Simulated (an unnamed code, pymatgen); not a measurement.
**What cell gives these lines?**

The list is the powder pattern of one crystalline phase, taken with neutrons of λ = 2.41 Å. It contains Ru and Mn. Its calculated density is 8.99 g/cm³.

Calculated pattern (pymatgen): kinematic powder neutron diffraction, constant wavelength, bound coherent scattering lengths of natural elements, Lorentz factor 1/(sin² θ cos θ), nuclear scattering alone, no thermal factor. Listed are lines of intensity 2 or more between 10° and 150°.

```tsv
2θ (°)	d (Å)	I
31.968	4.3760	86.4
34.552	4.0576	23.3
47.782	2.9753	73.1
56.973	2.5265	29.2
66.835	2.1880	35.5
68.368	2.1447	45.3
72.875	2.0288	21.7
77.468	1.9258	100.0
81.790	1.8406	38.9
93.531	1.6540	28.1
99.237	1.5819	31.1
103.767	1.5316	70.5
108.190	1.4877	46.7
111.401	1.4587	15.6
122.771	1.3727	32.1
125.978	1.3525	5.4
137.658	1.2922	34.9
140.097	1.2819	67.7
145.071	1.2632	66.9
```

**Task.** Index the lines, give the cell and say what the absences tell of the space group.

A cell with hexagonal axes accounts for every line: 1/d² = 4(h² + hk + k²)/(3a²) + l²/c². Least squares over the listed lines gives 4/(3a²) = 0.052222 and 1/c² = 0.060738 Å⁻².

| 2θ (°) | 1/d² obs | hkl | 1/d² calc |
| --- | --- | --- | --- |
| 31.968 | 0.05222 | 100 | 0.05222 |
| 34.552 | 0.06074 | 001 | 0.06074 |
| 47.782 | 0.11296 | 101 | 0.11296 |
| 56.973 | 0.15667 | 110 | 0.15667 |
| 66.835 | 0.20889 | 200 | 0.20889 |
| 68.368 | 0.21741 | 111 | 0.21740 |
| 72.875 | 0.24295 | 002 | 0.24295 |
| 77.468 | 0.26963 | 201 | 0.26963 |
| 81.790 | 0.29517 | 102 | 0.29517 |
| 93.531 | 0.36555 | 210 | 0.36555 |
| 99.237 | 0.39962 | 112 | 0.39962 |
| 103.767 | 0.42629 | 211 | 0.42629 |
| 108.190 | 0.45184 | 202 | 0.45184 |
| 111.401 | 0.47000 | 300 | 0.47000 |
| 122.771 | 0.53074 | 301 | 0.53074 |
| 125.978 | 0.54664 | 003 | 0.54664 |
| 137.658 | 0.59887 | 103 | 0.59887 |
| 140.097 | 0.60851 | 212 | 0.60851 |
| 145.071 | 0.62666 | 220 | 0.62666 |

Cell: a = 5.0529 Å, c = 4.0576 Å; volume 89.7 Å³.

In the true structure no condition holds for general hkl: the lattice is primitive. The space group sets no further condition on zones or rows. Absences alone leave P3, P-3, P312, P321, P3m1, P31m, P-31m, P-3m1, P6, P-6, P6/m, P622, P6mm, P-6m2, P-62m and P6/mmm; intensities must choose among them.

The cell's mass is ρV/1.6605 = 486 u, which 1 × Mn7Ru (485.64 u each) matches.

Structure used (Mn7Ru, P-6m2 (no. 187)):

| site | atom | x | y | z |
| --- | --- | --- | --- | --- |
| 1b | Ru | 0 | 0 | 1/2 |
| 1e | Mn | 2/3 | 1/3 | 0 |
| 3j | Mn | 0.1713 | 0.3427 | 0 |
| 3k | Mn | 0.5001 | 0.4999 | 1/2 |

The structure is made up (other elements in a known structure type) and was relaxed with DFT (PBE) in that symmetry; it need not be stable.

Measured cost of the runs behind these results (Mn7Ru), all on 4 threads of Arm Neoverse V1, shared host:

| program | run | level | atoms | k-mesh | cutoff | wall time |
| --- | --- | --- | --- | --- | --- | --- |
| pymatgen | neutron powder pattern | – | – | – | – | 1.3 s |
| unnamed code | cell relaxation | PBE, spin-polarised | 8 | 6×6×7 | 420 eV | 3.2 min |

[Logs are printed without paths, hosts, clocks, repeated set-up lines and the standing remarks that a program may print on its own settings, such as how far it seeks lower states.]

[A formula made up here can match a known compound.]
